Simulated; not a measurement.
**What do other settings change for random alloy of the diamond Si-C (dilute carbon) line, x = 0.0469 (64 atoms)?**

The cell holds 64 atoms: 61 Si and 3 C. Cell: a = 10.759 Å, b = 10.759 Å, c = 10.759 Å, α = 90.0°, β = 90.0°, γ = 90.0°. It derives from Si (diamond Si-C (dilute carbon)) and C, repeated 2×2×2. Diamond Si-C (dilute carbon): 64 atoms, 3 of 64 Si sites given to C at random, cell and internal coordinates interpolated linearly between the end members (Vegard's rule); not relaxed, displaced by a Gaussian of 0.02 Å. Lattice constants are starting values near those of PBE.

Geometry: as built.

Reference run: Kohn-Sham DFT, PBE, PAW (set soft_2), plane waves, cutoff 420 eV, Γ point, gaussian smearing of 0.05 eV.

| Property | Result |
| --- | --- |
| r.m.s. force component | 0.7168 eV/Å |
| pressure | 2.166 GPa |
| gap (highest filled to lowest empty level) | 0.3759 eV |
| SCF cycles | 7 |
| time | 8.8 s on 4 threads of Arm Neoverse V2, shared host |

**Question.** The same geometry is run again with each of these changes. How far do the results move, and how long does each run take?
- charge +1 (smearing 0.025 eV, spin polarised)
- r2SCAN+rVV10 (500 eV)
- support functions low
- cutoff 500 eV
- accuracy high
- norm-conserving potentials (1116 eV)
- basis.precision = "f64", crystal.symmetry.detect = false, scf.eigensolver.kind = "davidson" and scf.occupations.method = "methfessel_paxton"

Differences are against the plane-wave reference (Kohn-Sham DFT, PBE, PAW (set soft_2), plane waves), whose r.m.s. force component is 0.717 eV/Å. Energies are set beside the reference only for runs with its functional, potentials and electron count. The program adds a Pulay correction for the finite basis to its stress, so pressure follows the cutoff otherwise than in a code without one. Times are for 4 threads of Arm Neoverse V2, shared host. The reference's time includes ELF and grids, which some other runs skip.

```
                                                                                                                                         run  Δ force, r.m.s. (meV/Å)  share of r.m.s. force (%)  Δ energy (meV/atom)  Δ pressure (GPa)  Δ gap (eV)  cycles   time  host memory (GiB)
                                                                                                                                   reference                        -                          -                    -                 -           -       7  8.8 s                1.0
                                                                                               charge +1 (smearing 0.025 eV, spin polarised)                     49.0                       6.84                    -                 -           -      15   14 s                1.5
                                                                                                                       r2SCAN+rVV10 (500 eV)                     20.7                       2.89                    -             -1.83       0.125       8   88 s                3.9
                                                                                                                       support functions low                    0.188                     0.0262               -0.422           -3.0e-4      3.0e-4       9   55 s                1.7
                                                                                                                               cutoff 500 eV                    0.117                     0.0164               -0.288            4.0e-4      1.0e-4       7  9.7 s                1.3
                                                                                                                               accuracy high                    0.002                     3.0e-4                    0                 0           0       8  8.9 s                1.2
                                                                                                        norm-conserving potentials (1116 eV)                     2.30                      0.321                    -           -0.0528     -5.0e-4      11   33 s                3.3
basis.precision = "f64", crystal.symmetry.detect = false, scf.eigensolver.kind = "davidson" and scf.occupations.method = "methfessel_paxton"                    0.003                     4.0e-4                    -                 0           0       7   14 s                1.1
```

Among the changes of functional, dispersion, potentials or spin set against this reference, r2SCAN+rVV10 (500 eV) moves the forces most, by 21 meV/Å r.m.s. (2.9 %). Among numerical settings the force difference runs from 0.002 meV/Å (accuracy high) to 0.19 meV/Å (support functions low). At 64 atoms the run with support functions low takes roughly 6.3 times the time of plane waves (whose run also made extra analyses, so the like-for-like ratio is larger), in 9 SCF cycles against 7. Differences between support functions and plane waves include what basis error the plane-wave run still has. 

[Logs are printed without paths, hosts, clocks, repeated set-up lines and the standing remarks that a program may print on its own settings, such as how far it seeks lower states.]

[Hosts, paths, dates, database ids (printed as entryN), source tags and the programs' standing remarks are cut or masked in the printed files.]
